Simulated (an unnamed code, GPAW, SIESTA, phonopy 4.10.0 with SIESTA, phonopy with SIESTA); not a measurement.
## K3Ru (Fm-3m): frozen phonons in the unit cell

Wanted: relaxed cell and Γ modes of K3Ru (Fm-3m), from more than one program.

Method: DFT LDA, scalar-relativistic, plane waves, PAW (first level), in the unnamed code.

This is a report of a sequence of runs, with most program output left out.

The structure was built from a prototype and need not be the compound's stable phase.

## Step 1: The starting structure

It takes space group Fm-3m (No. 225, cubic). The conventional cell has a = 9.590 Å, b = 9.590 Å, c = 9.590 Å, α = 90.00°, β = 90.00°, γ = 90.00°. Nearest to Ru lie 8 K at 4.15 Å. Nearest to K lie 8 K at 4.15 Å. Nearest to K lie 4 K at 4.15 Å and 4 Ru at 4.15 Å. Farther neighbours are not listed.

## Step 2: A probe with smearing

A cheap run with smearing and empty bands tells whether the crystal has a gap, which sets the smearing width and the k meshes later on.

File input.yaml:

```yaml
crystal:
  lattice:
    - [-4.79513396, 0.0, 4.79513396]
    - [0.0, 4.79513396, 4.79513396]
    - [-4.79513396, 4.79513396, 0.0]
  atoms:
    - { symbol: Ru, position: [0.0, 0.0, 0.0] }
    - { symbol: K, position: [0.5, 0.5, 0.5] }
    - { symbol: K, position: [0.75, 0.75, 0.75] }
    - { symbol: K, position: [0.25, 0.25, 0.25] }
kpoints:
  mp_grid: { grid: [4, 4, 4] }
hamiltonian:
  xc: lda
scf:
  occupations: { method: gaussian, width: 0.1 }
output:
  forces: true
  stress: true
  eigenvalues: true
```

Launch:

```console
$ dft run input.yaml --threads 2 --pin off --max-ram 5120MiB --backend cpu --events-out ev --progress --plain --runs-dir out
```

Wall time 1.2 s (2 threads of Intel Xeon Platinum 8488C (Sapphire Rapids), shared host); peak memory 0.47 GiB.

Worked out from the results:

```yaml
pressure: -2.765 GPa
volume_per_atom: 55.13 Å³
gap_on_the_k_mesh: 0 eV
```

No gap opens on this mesh, so smearing is kept; the start stands at -2.8 GPa.

## Step 3: Relaxing the cell and atoms

Harmonic phonons need atoms free of forces, and the cell at zero pressure is wanted, so the reference level first brings cell and atoms to rest.

input.yaml: that of step 2 with these lines changed.

```diff
@@ -11,3 +11,3 @@
 kpoints:
-  mp_grid: { grid: [4, 4, 4] }
+  mp_grid: { grid: [8, 8, 8] }
 hamiltonian:
@@ -20 +20,6 @@
   eigenvalues: true
+relax:
+  adjacent_minimum: "off"
+  f_tol: 0.005
+  max_steps: 80
+  cell: { stress_tol: 0.05 }
```

Wall time 23 s (2 threads); peak memory 0.58 GiB; 44 s of CPU time.

The steps of the relaxation:

| step | energy less that of the first step (eV) | largest force component (eV/Å) | pressure (GPa) | volume (Å³) |
| --- | --- | --- | --- | --- |
| 1 | 0.0000 | 0.0000 | -2.76 | 220.51 |
| 2 | -0.3277 | 0.0000 | -2.81 | 201.70 |
| 3 | -0.8282 | 0.0000 | -2.68 | 172.82 |
| 4 | -1.2217 | 0.0000 | -2.05 | 146.83 |
| 5 | -1.4222 | 0.0000 | -0.46 | 123.58 |
| 6 | -1.4274 | 0.0000 | 0.18 | 118.18 |
| 7 | -1.4282 | 0.0000 | -0.01 | 119.67 |
| 8* | -1.4270 | 0.0000 | -0.01 | 119.67 |

Relaxation steps marked * repeat the geometry before them on a plane-wave basis chosen anew for their cell, so energy and pressure can jump there.

The run keeps the 48 symmetry operations that it works with, so distortions that break them were not tested.

| cell as run | before | after | change |
| --- | --- | --- | --- |
| a (Å) | 6.781 | 5.531 | -18.4 % |
| b (Å) | 6.781 | 5.531 | -18.4 % |
| c (Å) | 6.781 | 5.531 | -18.4 % |
| volume (Å³/atom) | 55.13 | 29.92 | -45.7 % |

Numbers from this step:

```yaml
pressure: -0.01049 GPa
volume_per_atom: 29.92 Å³
```

## Step 4: Relaxation

The relaxed cell has no gap, so the search is taken up again with smearing on a denser mesh.

input.yaml, the sections that differ from step 3:

```yaml
crystal:
  lattice:
    - [-3.9112891969, 0.0, 3.9112891969]
    - [0.0, 3.9112891969, 3.9112891969]
    - [-3.9112891969, 3.9112891969, 0.0]
  atoms:
    - { symbol: Ru, position: [0.0, 0.0, 0.0] }
    - { symbol: K, position: [0.5, 0.5, 0.5] }
    - { symbol: K, position: [0.75, 0.75, 0.75] }
    - { symbol: K, position: [0.25, 0.25, 0.25] }
kpoints:
  mp_grid: { grid: [10, 10, 10] }
output:
  forces: true
  stress: true
  eigenvalues: true
  write_density: true
  write_potential: true
  elf: true
  volumetric_format: npy
# hamiltonian, scf, relax: as in step 3
```

The job ended after 6 s (2 threads; peak memory 0.5 GiB).

Little changed from the start: no atom moved by 0.005 Å and no cell edge by 0.1 %.

Worked out from the results:

| Quantity | Value |
| --- | --- |
| pressure | -0.01490 GPa |

## Step 5: Tight relaxation

Linear response wants forces and stress near zero, so the relaxation is tightened. Mesh or smearing change with it, which can move the cell a little.

input.yaml, the sections that differ from step 4:

```yaml
scf:
  occupations: { method: methfessel_paxton, width: 0.15 }
output:
  forces: true
  stress: true
  eigenvalues: true
relax:
  adjacent_minimum: "off"
  f_tol: 0.001
  max_steps: 60
  cell: { stress_tol: 0.01 }
# crystal, kpoints, hamiltonian: as in step 4
```

The job ended after 9.7 s (2 threads; peak memory 0.5 GiB; 19 s of CPU time).

Little changed from the start: no atom moved by 0.005 Å and no cell edge by 0.1 %.

Numbers from this step:

```
pressure        : -4.85e-5 GPa
volume per atom : 29.83 Å³
```

The pressure is down to 4.9e-5 GPa, small enough for phonons.

## Step 6: Linear response in the unnamed code

Linear response needs no supercell and no finite shift, so it serves as the reference.

File input.yaml:

```yaml
crystal:
  lattice:
    - [-3.9075479543, 0.0, 3.9075479543]
    - [0.0, 3.9075479543, 3.9075479543]
    - [-3.9075479543, 3.9075479543, 0.0]
  atoms:
    - { symbol: Ru, position: [0.0, 0.0, 0.0] }
    - { symbol: K, position: [0.5, 0.5, 0.5] }
    - { symbol: K, position: [0.75, 0.75, 0.75] }
    - { symbol: K, position: [0.25, 0.25, 0.25] }
kpoints:
  mp_grid: { grid: [10, 10, 10] }
hamiltonian:
  xc: lda
scf:
  occupations: { method: fermi_dirac, width: 0.1 }
output:
  eigenvalues: true
phonons:
  method: dfpt
```

Wall time 48 s (2 threads); peak memory 1.3 GiB.

Numbers from this step:

| Item | Value |
| --- | --- |
| sum-rule residual before enforcement | 2.12e-4 eV/Å² |
| highest optical zone-centre mode (no LO-TO term) | 116.3 cm⁻¹ |
| lowest optical zone-centre mode | 60.93 cm⁻¹ |

No LO-TO term; unit eigenvectors of the mass-weighted matrix. Modes at Γ, with each element's share of the kinetic energy:

| mode | frequency (cm⁻¹) | Ru % | K % |
| --- | --- | --- | --- |
| 1 | 0.0 | 46 | 54 |
| 2 | 0.0 | 46 | 54 |
| 3 | 0.0 | 46 | 54 |
| 4 | 60.9 | 49 | 51 |
| 5 | 60.9 | 49 | 51 |
| 6 | 60.9 | 49 | 51 |
| 7 | 116.2 | 0 | 100 |
| 8 | 116.2 | 0 | 100 |
| 9 | 116.2 | 0 | 100 |
| 10 | 116.3 | 5 | 95 |
| 11 | 116.3 | 5 | 95 |
| 12 | 116.3 | 5 | 95 |

Displacements in mode 6 (60.9 cm⁻¹), the largest set to 1:
```
Ru1  0.00 -0.09  0.69
K2   0.00  0.13 -1.00
K3   0.00  0.05 -0.39
K4   0.00  0.05 -0.39
```

Displacements in mode 11 (116.3 cm⁻¹), the largest set to 1:
```
Ru1  0.00 -0.10  0.22
K2   0.00 -0.47  1.00
K3   0.00  0.37 -0.78
K4   0.00  0.37 -0.78
```

The lowest optical mode at Γ lies at 61 cm⁻¹.

## Step 7: Displaced cells, GPAW LDA szp(dzp)

At the zone centre all cells move alike, so single atoms of the unit cell are moved, by 0.01 Å along the few directions that symmetry leaves unlike. Atomic orbitals (szp(dzp)) on a grid make a smaller and less complete basis than plane waves.

This step: DFT LDA, scalar-relativistic, numerical atomic orbitals (szp(dzp)), GPAW PAW setups (GPAW 26.7.0).

File forces.py:

```python
import os
import numpy as np
from ase.io import read, write
from gpaw import GPAW, FermiDirac
from glob import glob
from ase.parallel import parprint, world

def calculator(label):
    return GPAW(mode='lcao', basis='szp(dzp)', h=0.14, xc='LDA', kpts={'size': (10, 10, 10), 'gamma': True},
                occupations=FermiDirac(0.1), convergence={'density': 1e-7}, maxiter=200, txt=label + '.txt')

forces = []
for name in sorted(glob('POSCAR-*')):
    atoms = read(name, format='vasp')
    atoms.calc = calculator(name.replace('POSCAR', 'disp'))
    forces.append(atoms.get_forces())
    parprint(name, 'energy', round(atoms.get_potential_energy(), 6), 'eV  largest force', round(float(abs(forces[-1]).max()), 5), 'eV/A', flush=True)
if world.rank == 0:
    np.save('forces.npy', np.array(forces))
```

File POSCAR:

```
Ru K 
 1.0000000000000000
    -3.9075479542534612   -0.0000000000000000    3.9075479542534612
     0.0000000000000000    3.9075479542534612    3.9075479542534612
    -3.9075479542534612    3.9075479542534612   -0.0000000000000000
 Ru  K  
   1   3
Direct
 -0.0000000000000000  0.0000000000000000  0.0000000000000000
  0.5000000000000000  0.5000000000000000  0.5000000000000000
  0.7500000000000000  0.7500000000000000  0.7500000000000000
  0.2500000000000000  0.2500000000000000  0.2500000000000000
```

File displace.py:

```python
import phonopy
from phonopy.interface.calculator import read_crystal_structure, write_supercells_with_displacements

cell, info = read_crystal_structure('POSCAR', interface_mode='vasp')
ph = phonopy.Phonopy(cell, supercell_matrix=[1, 1, 1], primitive_matrix='P')
ph.generate_displacements(distance=0.01)
write_supercells_with_displacements('vasp', ph.supercell, ph.supercells_with_displacements)
ph.save('phonopy_disp.yaml')
print(len(ph.supercells_with_displacements), 'displaced supercells of', len(ph.supercell), 'atoms')
```

Launch:

```console
$ python displace.py
$ mpirun -n 2 gpaw python forces.py
```

The run was cut off at its time limit.

The time allotted to this level ran out, so this level gives no phonons.

## Step 8: Displaced cells, SIESTA LDA TZP

Strictly confined atomic orbitals (TZP) keep the basis small; forces then carry an error of the basis and a ripple from the real-space grid.

This step: DFT LDA, numerical atomic orbitals (TZP), PseudoDojo norm-conserving pseudopotentials converted to PSML (SIESTA 5.4.2).

File forces.py:

```python
import os
import numpy as np
from ase.io import read, write
from ase.units import Rydberg
from ase.calculators.siesta import Siesta
from ase.calculators.siesta.parameters import Species
from glob import glob

def calculator(label):
    return Siesta(label='siesta', directory=label, command='mpirun -n 2 siesta < PREFIX.fdf > PREFIX.out', xc='PW92', basis_set='TZP',
                  energy_shift=0.005 * Rydberg, mesh_cutoff=800 * Rydberg, spin='non-polarized', pseudo_path=os.path.abspath('pseudo'), symlink_pseudos=True,
                  species=[Species(symbol=e, basis_set='TZP', pseudopotential=e + '.psml') for e in ['Ru', 'K']],
                  fdf_arguments={'kgrid.MonkhorstPack': ['10 0 0 0.0', '0 10 0 0.0', '0 0 10 0.0'], 'SCF.DM.Tolerance': 1e-6, 'MaxSCFIterations': 200, 'SCF.MustConverge': True,
                                 'ElectronicTemperature': '0.1 eV', 'SCF.Mixer.Weight': 0.2, 'SCF.Mixer.History': 8, 'Diag.ParallelOverK': True,
                                 'Grid.CellSampling': ['0.5 0.5 0.0', '0.5 0.0 0.5', '0.0 0.5 0.5']})

forces = []
for name in sorted(glob('POSCAR-*')):
    atoms = read(name, format='vasp')
    atoms.calc = calculator(name.replace('POSCAR', 'disp'))
    forces.append(atoms.get_forces())
    print(name, 'energy', round(atoms.get_potential_energy(), 6), 'eV  largest force', round(float(abs(forces[-1]).max()), 5), 'eV/A', flush=True)
np.save('forces.npy', np.array(forces))
```

POSCAR is that of step 7.

displace.py is that of step 7.

Launch:

```console
$ python displace.py
$ python forces.py
```

Worked out from the results:

- net force left over, by displaced cell: 4.60e-4, 2.00e-5, 6.00e-5 eV/Å

The largest force components lie between 0.014 and 0.017 eV/Å.

## Step 9: From forces to phonons, SIESTA LDA TZP

Forces over shifts give the constants, symmetry fills in the rest, and the drift of the forces is removed so that the acoustic modes vanish at Γ.

File phonons.py:

```python
import numpy as np
import phonopy

ph = phonopy.load('phonopy_disp.yaml', produce_fc=False, is_nac=False)
f = np.load('forces.npy')
ph.forces = f - f.mean(axis=1, keepdims=True)
ph.produce_force_constants()
ph.symmetrize_force_constants()
ph.run_qpoints([[0, 0, 0]])
print('THz', np.round(ph.qpoints.frequencies[0], 3))
ph.set_irreps([0, 0, 0], degeneracy_tolerance=0.05)
ph.show_irreps()
```

Launch:

```console
$ python phonons.py
```

Worked out from the results:

| Property | Result |
| --- | --- |
| highest optical zone-centre mode (no LO-TO term) | 152.1 cm⁻¹ |
| lowest optical zone-centre mode | 100.6 cm⁻¹ |

No LO-TO term; unit eigenvectors of the mass-weighted matrix. The modes at Γ (shares of kinetic energy by element, %):

| mode | frequency (cm⁻¹) | symmetry | Ru % | K % |
| --- | --- | --- | --- | --- |
| 1 | 0.0 | T1u | 46 | 54 |
| 2 | 0.0 | T1u | 46 | 54 |
| 3 | 0.0 | T1u | 46 | 54 |
| 4 | 100.6 | T1u | 49 | 51 |
| 5 | 100.6 | T1u | 49 | 51 |
| 6 | 100.6 | T1u | 49 | 51 |
| 7 | 139.7 | T2g | 0 | 100 |
| 8 | 139.7 | T2g | 0 | 100 |
| 9 | 139.7 | T2g | 0 | 100 |
| 10 | 152.1 | T1u | 4 | 96 |
| 11 | 152.1 | T1u | 4 | 96 |
| 12 | 152.1 | T1u | 4 | 96 |

Displacements in mode 5 (100.6 cm⁻¹), the largest set to 1:
```
Ru1  0.00  0.72  0.38
K2   0.00 -1.00 -0.52
K3   0.00 -0.43 -0.23
K4   0.00 -0.43 -0.23
```

Displacements in mode 10 (152.1 cm⁻¹), the largest set to 1:
```
Ru1  0.01 -0.03  0.19
K2   0.05 -0.17  1.00
K3  -0.04  0.13 -0.75
K4  -0.04  0.13 -0.75
```

The highest optical mode goes from 116 cm⁻¹ in the first level to 152 cm⁻¹ in the same cell.

## Step 10: Side by side: unnamed-code LDA and SIESTA LDA TZP

Modes are matched by rank at each shared wavevector, so modes of unlike symmetry can be paired where their order differs.

Numbers from this step:

| Property | Result |
| --- | --- |
| root-mean-square difference | 33.7 cm⁻¹ |
| largest difference | 39.63 cm⁻¹ |

Mode numbers are those of the first run; the acoustic modes at Γ are left out. Frequencies side by side, by row:

| q (reciprocal lattice) | mode | unnamed-code LDA (cm⁻¹) | SIESTA LDA TZP (cm⁻¹) |
| --- | --- | --- | --- |
| 0 0 0 | 4 | 60.93 | 100.6 |
| 0 0 0 | 5 | 60.93 | 100.6 |
| 0 0 0 | 6 | 60.93 | 100.6 |
| 0 0 0 | 7 | 116.2 | 139.7 |
| 0 0 0 | 8 | 116.2 | 139.7 |
| 0 0 0 | 9 | 116.2 | 139.7 |
| 0 0 0 | 10 | 116.3 | 152.1 |
| 0 0 0 | 11 | 116.3 | 152.1 |
| 0 0 0 | 12 | 116.3 | 152.1 |

The largest difference on the solved modes is 39.6 cm⁻¹, 34 % of the first level's highest frequency, between 61 and 101 cm⁻¹ as paired by rank. With one functional a miss of this size is no scatter between programs: it points to the atomic-orbital basis or the pseudopotentials of the second run.

## Step 11: All levels side by side

Results are set side by side.

Optical modes at the zone centre, no LO-TO term. Levels:

| level | volume (Å³/atom) | highest (cm⁻¹) | median (cm⁻¹) | lowest optical (cm⁻¹) | imaginary modes | CPU time (s) |
| --- | --- | --- | --- | --- | --- | --- |
| unnamed-code LDA | 29.83 | 116.3 | 116.2 | 60.9 | 0 | 92.6 |
| SIESTA LDA TZP | 29.83 | 152.1 | 139.7 | 100.6 | 0 | – |

The highest mode spans 116.3 to 152.1 cm⁻¹ over the rows.

## Step 12: Results

| Quantity | Value |
| --- | --- |
| space group after relaxation | Fm-3m |
| volume per atom | 29.8 Å³ |
| highest and lowest optical mode, unnamed-code LDA | 116 and 61 cm⁻¹ |
| highest and lowest optical mode, SIESTA LDA TZP | 152 and 101 cm⁻¹ |
| highest optical zone-centre mode (no LO-TO term) (first level) | 116.3 cm⁻¹ |

With unnamed-code LDA the optical modes of K3Ru at the zone centre run from 61 to 116 cm⁻¹, so it is stable at Γ. In the first level's cell, SIESTA LDA TZP misses unnamed-code LDA by 29 % of its highest frequency (root mean square). Where modes are paired by rank, a crossing of modes can hide larger changes than these shares show. No phonons were obtained from GPAW LDA szp(dzp). No row of the table has an imaginary mode at the zone centre; other wavevectors were not solved. These are harmonic frequencies at zero temperature: anharmonic shifts and linewidths and thermal expansion are left out. In a metal the frequencies hang on the k mesh and the smearing, most of all near Kohn anomalies. The runs are without spin polarisation, although the cell has an odd electron count or an open d or f shell, so a magnetic state was not tested. The structure is a hypothetical one, built on a prototype. The electrons are smeared by 0.1 eV in the forces, which acts like an electron temperature; in a metal or semimetal, modes can move by several per cent with it and with the k mesh.

[Host names and launcher messages were left out of these logs when they were recorded.]

[Logs are printed without paths, hosts, clocks, repeated set-up lines and the standing remarks that a program may print on its own settings, such as how far it seeks lower states.]

[Hosts, paths, dates, database ids (printed as entryN), source tags and the programs' standing remarks are cut or masked in the printed files.]
